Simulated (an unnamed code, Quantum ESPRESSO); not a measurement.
# STM maps of 1T-PdS2, 1 layer, part 4 of 4

Wanted: constant-height and constant-current maps of 1T-PdS2, 1 layer.

Quantum ESPRESSO 7.5; plane-wave DFT, PBE, GBRV ultrasoft pseudopotentials; geometry and cross-check by the unnamed code with PAW datasets.

So far. Step 2 (Relaxation with the unnamed code): The relaxation lowers the energy by 88 meV an atom. Step 4 (Electrostatic potential): The vacuum is flat to 0.1 meV/Å, so its level is well defined. Inside the slab the curve depends on the local part of the pseudopotentials; only the vacuum level has a meaning of its own.

## 10. The same in the unnamed code

A second code with its own PAW datasets, on the same atoms.

Level of this step: plane-wave DFT, PBE, unnamed-code PAW (unnamed code).

The input, input.yaml:

```yaml
crystal:
  lattice:
    - [3.55, 0.0, 0.0]
    - [-1.775, 3.0743901834, 0.0]
    - [0.0, 0.0, 18.1782632225]
  atoms:
    - { symbol: S, position: [0.6666666667, 0.3333333333, 0.4316704275] }
    - { symbol: Pd, position: [0.0, 0.0, 0.5] }
    - { symbol: S, position: [0.3333333333, 0.6666666667, 0.5683295725] }
kpoints:
  mp_grid: { grid: [24, 24, 1] }
hamiltonian:
  xc: pbe
scf:
  occupations: { method: fermi_dirac, width: 0.05 }
  convergence: { dr2_threshold: 1.0e-08 }
output:
  band_densities:
    - { e_range: [-1.0, 0.0] }
    - { e_range: [0.0, 1.0] }
    - { e_range: [-0.3, 0.0] }
    - { e_range: [0.0, 2.2] }
  write_potential: true
  write_density: true
  volumetric_format: npy
```

Command:

```sh
> dft run input.yaml --threads 2 --pin off --max-ram 4096MiB --backend cpu --events-out ev --progress --plain --runs-dir out
```

Numbers of over 12 decimals in the logs are rounded to 6 here.

Output:

```text
[...]
Crystal: 3 atoms, lattice volume = 198.399 Å³
Basis set: ecut = 420 eV, 3835 PW (Γ)
Bands: 19, of which v1, the nominal top of the filled ones, is band 15 counted from 1 (14 counted from 0)
Symmetry: 12 space group operations
[...]
k-points: 61 of 576
[...]
SCF iter   1: F=—  HF=-8777.510548 eV  |F-HF|=—  |Δ(HF+E_count)|=         —  Δρ=1.71e-3  dr2=4.25e-3  ethr=1.77e-3  ⟨swp⟩=8.7  Hψ=7564  notcnv=0
[...]
SCF iter   8: F=-8777.510844 eV  HF=-8777.510844 eV  |F-HF|=2.32e-9  |Δ(HF+E_count)|=   9.13e-9  Δρ=1.16e-6  dr2=4.01e-9  ethr=3.33e-11  ⟨swp⟩=4.1  Hψ=4252  notcnv=0
SCF 1 converged in 8 iterations: F = -8777.510844 eV  dr2 = 4.01e-9
[...]
NSCF: frozen V_eff on 61 k-points
WARN: The output density's exchange-correlation potential varies sharply where the density is thin. Do not read a vacuum level from v_tot or v_xc, or from such a field of the output density. On a cell that repeats whose density bears no net charge and no dipole along the vacuum's axis use v_es (v_loc + v_h of the components); under efield.dipole_correction with no amplitude use v_es + v_field, which holds any externa [...]
SCF converged after 8 iterations
Free energy (F): -8777.510844 eV
[...]
Internal energy: -8777.510843 eV  (E = F + TS)
E sigma→0 (E₀):  -8777.510844 eV
Entropy (-TS):   -0.000001 eV (-0.000 meV/atom)
Fermi energy:    -1.438850 eV
[...]
--- Band table (eV; the first three rows and the last of 61) ---
  k-point 0: bands = [... 11 lower, -2.9899, -2.6160, -2.0914, -2.0914, 0.4782, 0.4782, 3.5282, 3.8720]
  k-point 1: bands = [... 11 lower, -3.0366, -2.5842, -2.1134, -2.0920, 0.3802, 0.4547, 3.5696, 3.9061]
  k-point 2: bands = [... 11 lower, -3.1704, -2.4958, -2.1696, -2.0987, 0.1201, 0.3917, 3.6862, 3.9957]
  k-point 60: bands = [... 11 lower, -4.6541, -4.1219, -3.1164, -3.1164, -0.5021, -0.5021, 5.6992, 6.9279]
--- Band densities, each state counted as filled ---
  window                                       electrons  max residual (eV)  cut levels
  e_range: [-1, 0]                              1.527778             2.0e-5           0
  e_range: [0, 1]                               1.263889             3.6e-4           0
  e_range: [-0.3, 0]                            0.000000                  -           0
  e_range: [0, 2.2]                             4.000000             2.0e-6           0
```

Run time: 10 s. Hardware: 2 threads of Arm Neoverse V2, shared host; peak memory 0.55 GiB; 20 s of CPU time.

Read from the output:

| Property | Result |
| --- | --- |
| free energy | -8777.5108 eV |
| Fermi energy | -1.439 eV |
| corrugation, -1 to 0 eV, current set at 2.5 Å | 0.5671 Å |
| corrugation, -1 to 0 eV, current set at 3.5 Å | 0.2195 Å |
| decay constant κ of the states from -1 to 0 eV (the density falls as exp(−2κz)) | 1.335 Å⁻¹ |
| apparent barrier height (κ/0.512)², -1 to 0 eV | 6.788 eV |
| corrugation, 0 to 1 eV, current set at 2.5 Å | 0.2988 Å |
| corrugation, 0 to 1 eV, current set at 3.5 Å | 0.1203 Å |
| decay constant κ of the states from 0 to 1 eV (the density falls as exp(−2κz)) | 1.255 Å⁻¹ |
| apparent barrier height (κ/0.512)², 0 to 1 eV | 6.003 eV |
| corrugation, 0 to 2.2 eV, current set at 2.5 Å | 0.4208 Å |
| corrugation, 0 to 2.2 eV, current set at 3.5 Å | 0.2110 Å |
| decay constant κ of the states from 0 to 2.2 eV (the density falls as exp(−2κz)) | 1.282 Å⁻¹ |
| apparent barrier height (κ/0.512)², 0 to 2.2 eV | 6.259 eV |

Tip height over the top atom over a1 and a2. Window -1 to 0 eV about the Fermi level; constant current, set by the mean density at 2.5 Å.

Ten even steps from '_' (2.16 Å) to '@' (2.73 Å):
```
____..::--==++****############****++==--::..____
__..::--==++**######%%%%%%######**++==--::..____
..::--==++**####%%%%%%%%%%%%####**++==--::......
::--==++**##%%%%%%@@@@@@%%%%%%##**++==--::......
--==++**##%%%%@@@@@@@@@@@@%%%%##**++==--::::::::
==++**##%%%%@@@@@@@@@@@@@@%%%%##**++==--::::::--
++**####%%@@@@@@@@@@@@@@@@%%####**++==--::::--==
++**##%%%%@@@@@@@@@@@@@@%%%%##**++==----::----==
**####%%@@@@@@@@@@@@@@@@%%####**++==--::::--==++
**##%%%%@@@@@@@@@@@@@@%%%%##**++==----::----==++
**##%%%%@@@@@@@@@@@@%%%%##**++====--::::--====++
**##%%%%%%@@@@@@%%%%%%##****++==--::::::--==++**
**####%%%%%%%%%%%%####****++==--::::::::--==++**
**######%%%%%%######**++++==--::::::::::--==++++
****############****++====--::::::::::::--====++
++**************++++====--::::::..::::::--====++
++++++++++++++++====----::::::::::::::::----====
================------::::::::::::::::::------==
------------------::::::::::::::::::::::::------
::::::::::::::::::::------------------::::::::::
..........::::::------============------::::::..
______....::::----======++++++======----::::....
______....::--====++++++****++++++====--::....__
______..::--==++++**************++++==--::..____
```
Columns: a1 from 0 to 0.958; rows upwards: a2 from 0 to 0.958.

Tip height over the top atom over a1 and a2. Window -1 to 0 eV about the Fermi level; constant current, set by the mean density at 3.5 Å.

Values in Å, 12 rows by 16 columns, each cell a mean:
```
3.41 3.42 3.45 3.48 3.51 3.53 3.54 3.55 3.55 3.54 3.52 3.50 3.47 3.44 3.41 3.40
3.43 3.46 3.49 3.52 3.55 3.57 3.58 3.58 3.57 3.56 3.53 3.50 3.47 3.44 3.42 3.42
3.47 3.50 3.53 3.56 3.59 3.60 3.61 3.60 3.58 3.56 3.53 3.50 3.46 3.44 3.43 3.44
3.50 3.53 3.56 3.59 3.61 3.61 3.61 3.60 3.58 3.55 3.52 3.49 3.46 3.44 3.45 3.47
3.52 3.55 3.58 3.60 3.61 3.61 3.60 3.59 3.56 3.53 3.50 3.47 3.45 3.45 3.46 3.49
3.53 3.56 3.58 3.59 3.60 3.59 3.58 3.56 3.53 3.50 3.47 3.45 3.45 3.45 3.47 3.50
3.53 3.54 3.56 3.57 3.56 3.56 3.54 3.52 3.49 3.47 3.45 3.44 3.44 3.45 3.48 3.50
3.51 3.52 3.53 3.53 3.52 3.51 3.50 3.48 3.46 3.45 3.44 3.43 3.44 3.45 3.47 3.49
3.48 3.48 3.48 3.48 3.48 3.47 3.46 3.45 3.44 3.44 3.44 3.44 3.44 3.45 3.46 3.47
3.44 3.44 3.44 3.44 3.44 3.45 3.45 3.45 3.45 3.45 3.45 3.45 3.45 3.45 3.44 3.44
3.41 3.41 3.42 3.43 3.44 3.45 3.46 3.47 3.48 3.48 3.48 3.47 3.45 3.44 3.43 3.42
3.40 3.40 3.42 3.44 3.46 3.48 3.50 3.51 3.52 3.51 3.50 3.48 3.46 3.44 3.42 3.40
```
Columns: a1 from 0 to 0.958; rows upwards: a2 from 0 to 0.958.

## 11. Self-consistent run, with ecutwfc = 50, ecutrho = 250, smearing = mv and degauss = 0.05

How much does a setting matter? One run is repeated with a change.

Level of this step: plane-wave DFT, PBE, GBRV ultrasoft pseudopotentials (Quantum ESPRESSO 7.5).

The input, scf.w0.in:

```
&control
  prefix = 'scf.w0'
  outdir = './out'
  pseudo_dir = './pseudo'
  calculation = 'scf'
  tprnfor = .true.
/
&system
  ibrav = 0
  nat = 3
  ntyp = 2
  ecutwfc = 50
  ecutrho = 250
  occupations = 'smearing'
  smearing = 'mv'
  degauss = 0.05
/
&electrons
  conv_thr = 1e-07
  mixing_beta = 0.4
  electron_maxstep = 120
  mixing_mode = 'local-TF'
/
ATOMIC_SPECIES
  S   32.0600  s_pbe_v1.4.uspp.F.UPF
  Pd  106.4200  pd_pbe_v1.4.uspp.F.UPF
CELL_PARAMETERS angstrom
  3.54999999997993 0.00000000000000 0.00000000000000
  -1.77499999998997 3.07439018341738 0.00000000000000
  0.00000000000000 0.00000000000000 18.17826322250000
ATOMIC_POSITIONS crystal
  S   0.666666666667 0.333333333333 0.431670427497
  Pd  -0.000000000000 0.000000000000 0.500000000000
  S   0.333333333333 0.666666666667 0.568329572503
K_POINTS automatic
  12 12 1 0 0 0
```

Command:

```sh
> OMP_NUM_THREADS=1 mpirun -n 2 pw.x -nk 2 -in scf.w0.in > scf.w0.out
```

Output:

```text
[banner, memory and clock lines left out]
Program PWSCF v.7.5 starts
[citation notice left out]

[...]
Message from routine setup:
[...]
bravais-lattice index     =            0
     lattice parameter (alat)  =       6.7085  a.u.
     unit-cell volume          =    1338.8636 (a.u.)^3
     number of atoms/cell      =            3
     number of atomic types    =            2
     number of electrons       =        28.00
     number of Kohn-Sham states=           18
     kinetic-energy cutoff     =      50.0000  Ry
     charge density cutoff     =     250.0000  Ry
     scf convergence threshold =      1.0E-07
     mixing beta               =       0.4000
     number of iterations used =            8  local-TF  mixing
     Exchange-correlation=  SLA  PW   PBX  PBC
                           (   1   4   3   4   0   0   0)

[...]
PseudoPot. # 1 for S  read from file:
     ./pseudo/s_pbe_v1.4.uspp.F.UPF
     Pseudo is Ultrasoft + core correction, Zval =  6.0
     Generated by new atomic code, or converted to UPF format
     Using radial grid of  907 points,  6 beta functions with:
                l(1) =   0
                l(2) =   0
                l(3) =   1
                l(4) =   1
                l(5) =   2
                l(6) =   2
     Q(r) pseudized with  8 coefficients,  rinner =    1.300   1.300   1.300
                                                       1.300   1.300

     PseudoPot. # 2 for Pd read from file:
     ./pseudo/pd_pbe_v1.4.uspp.F.UPF
     Pseudo is Ultrasoft + core correction, Zval = 16.0
     Generated by new atomic code, or converted to UPF format
     Using radial grid of  887 points,  6 beta functions with:
                l(1) =   0
                l(2) =   0
                l(3) =   1
                l(4) =   1
                l(5) =   2
                l(6) =   2
     Q(r) pseudized with  8 coefficients,  rinner =    1.130   1.130   1.130
                                                       1.130   1.130

     atomic species   valence    mass     pseudopotential
     S                 6.00    32.06000     S ( 1.00)
     Pd               16.00   106.42000     Pd( 1.00)

     12 Sym. Ops., with inversion, found

[...]
number of k points=    19  Marzari-Vanderbilt smearing, width (Ry)=  0.0500
[...]
Dense  grid:    89321 G-vectors     FFT dimensions: (  36,  36, 180)

     Smooth grid:    63695 G-vectors     FFT dimensions: (  32,  32, 160)

     Initial potential from superposition of free atoms

     starting charge      27.4999, renormalised to      28.0000

     negative rho (up, down):  7.955E-02 0.000E+00
     Starting wfcs are   20 randomized atomic wfcs

     Self-consistent Calculation

     iteration #  1     ecut=    50.00 Ry     beta= 0.40
     Davidson diagonalization with overlap
     ethr =  1.00E-02,  avg # of iterations =  6.3

     negative rho (up, down):  7.617E-02 0.000E+00

     total energy              =    -246.81929700 Ry
     estimated scf accuracy    <       3.60672668 Ry

     iteration #  2     ecut=    50.00 Ry     beta= 0.40
[...]
Minimization algorithm failed to find Fermi energy: reverting to bisection
     Possible cause: smearing is larger than the electronic band-gap.

     negative rho (up, down):  8.370E-02 0.000E+00

[...]
total energy              =    -246.78709652 Ry
     estimated scf accuracy    <       0.65245068 Ry

     iteration #  3     ecut=    50.00 Ry     beta= 0.40
[...]
Minimization algorithm failed to find Fermi energy: reverting to bisection
     Possible cause: smearing is larger than the electronic band-gap.

     negative rho (up, down):  9.190E-02 0.000E+00

[...]
total energy              =    -246.91097368 Ry
     estimated scf accuracy    <       0.04360301 Ry

     iteration #  4     ecut=    50.00 Ry     beta= 0.40
[...]
Minimization algorithm failed to find Fermi energy: reverting to bisection
     Possible cause: smearing is larger than the electronic band-gap.

     negative rho (up, down):  9.850E-02 0.000E+00

[...]
total energy              =    -246.92458622 Ry
     estimated scf accuracy    <       0.02429170 Ry

     iteration #  5     ecut=    50.00 Ry     beta= 0.40
[...]
negative rho (up, down):  9.754E-02 0.000E+00

[...]
total energy              =    -246.92227665 Ry
     estimated scf accuracy    <       0.00878797 Ry

     iteration #  6     ecut=    50.00 Ry     beta= 0.40
[...]
negative rho (up, down):  9.387E-02 0.000E+00

[...]
total energy              =    -246.92373324 Ry
     estimated scf accuracy    <       0.00096572 Ry

[...]
iteration # 10     ecut=    50.00 Ry     beta= 0.40
[...]
negative rho (up, down):  8.306E-02 0.000E+00

[...]
total energy              =    -246.92350795 Ry
     estimated scf accuracy    <       0.00002095 Ry

     iteration # 11     ecut=    50.00 Ry     beta= 0.40
[...]
negative rho (up, down):  8.305E-02 0.000E+00

[...]
total energy              =    -246.92351015 Ry
     estimated scf accuracy    <       0.00000114 Ry

     iteration # 12     ecut=    50.00 Ry     beta= 0.40
[...]
negative rho (up, down):  8.304E-02 0.000E+00

[...]
total energy              =    -246.92350984 Ry
     estimated scf accuracy    <       0.00000208 Ry

     iteration # 13     ecut=    50.00 Ry     beta= 0.40
[...]
negative rho (up, down):  8.302E-02 0.000E+00

[...]
End of self-consistent calculation

          k = 0.0000 0.0000 0.0000 (  7991 PWs)   bands (ev):

   -52.8468 -52.8468 -52.7590 -15.6226 -13.8139  -7.2160  -7.2160  -6.9819
    -5.0214  -5.0214  -3.0265  -2.6815  -2.1593  -2.1593   0.4162   0.4162
     3.3714   3.7430

          k = 0.0000 0.0962 0.0000 (  8043 PWs)   bands (ev):

   -52.8480 -52.8471 -52.7589 -15.5480 -13.8194  -7.2210  -7.1711  -6.9078
    -5.1102  -5.0674  -3.2129  -2.5615  -2.2298  -2.1650   0.0598   0.3302
     3.5187   3.8581

[...]
the Fermi energy is    -1.8383 ev

!    total energy              =    -246.92351011 Ry
     estimated scf accuracy    <       0.00000003 Ry
     smearing contrib. (-TS)   =       0.01874929 Ry
     internal energy E=F+TS    =    -246.94225940 Ry

     The total energy is F=E-TS. E is the sum of the following terms:
     one-electron contribution =   -1051.81874650 Ry
     hartree contribution      =     529.70611172 Ry
     xc contribution           =     -48.07178209 Ry
     ewald contribution        =     323.24215747 Ry

     convergence has been achieved in  13 iterations

     negative rho (up, down):  8.302E-02 0.000E+00

     Forces acting on atoms (cartesian axes, Ry/au):

     atom    1 type  1   force =     0.00000000    0.00000000   -0.00011444
     atom    2 type  2   force =     0.00000000   -0.00000000    0.00000000
     atom    3 type  1   force =    -0.00000000   -0.00000000    0.00011444

     Total force =     0.000162     Total SCF correction =     0.000148
     SCF correction compared to forces is large: reduce conv_thr to get better values

[...]
```

The changed values were drawn from a wide range, not chosen for quality; the comparison shows what they did here together.

Beside the run it was changed from:

```tsv
quantity	this run	unchanged run	difference
free energy (eV)	-3359.566	-3359.694	0.13
SCF iterations	13	13
```

The free energy moves by +43 meV an atom.

## 12. Summary of results

```json
{
 "corrugation, -1 to 0 eV, current set at 2.5 Å": "0.57 Å",
 "corrugation, -1 to 0 eV, current set at 3.5 Å": "0.23 Å",
 "corrugation, 0 to 1 eV, current set at 2.5 Å": "0.31 Å",
 "corrugation, 0 to 1 eV, current set at 3.5 Å": "0.17 Å",
 "corrugation, 0 to 2.2 eV, current set at 2.5 Å": "0.42 Å",
 "corrugation, 0 to 2.2 eV, current set at 3.5 Å": "0.25 Å"
}
```

In words: The largest range of heights, 0.57 Å, belongs to the window -1 to 0 eV. For filled states (-1 to 0 eV) the brightest point lies 0.1 Å, in the plane, from a top S atom, and the map's contrast (largest over least) is 3.7. For empty states (0 to 1 eV) the brightest point lies 0.1 Å, in the plane, from a top S atom, and the map's contrast (largest over least) is 2.0. A free electron at the Fermi level would decay with κ = 0.512 √5.74 = 1.23 1/Å; the first window decays with 1.31 1/Å, as deeper states and momentum along the surface both add to κ. Corrugations from the two codes differ by at most 0.05 Å. The images are Tersoff-Hamann maps for an s-wave tip at heights below those of a real microscope, with no tip-induced band bending. The Fermi level lies inside the gap, where the smearing puts it; windows count from there.

[Logs are printed without paths, hosts, clocks, repeated set-up lines and the standing remarks that a program may print on its own settings, such as how far it seeks lower states.]

[Hosts, paths, dates, database ids (printed as entryN), source tags and the programs' standing remarks are cut or masked in the printed files.]

[Maps of the electrostatic potential energy from the unnamed code leave out the sawtooth potential of an applied field or a dipole correction, so their vacuum need not be flat; planar profiles and work functions include it.]
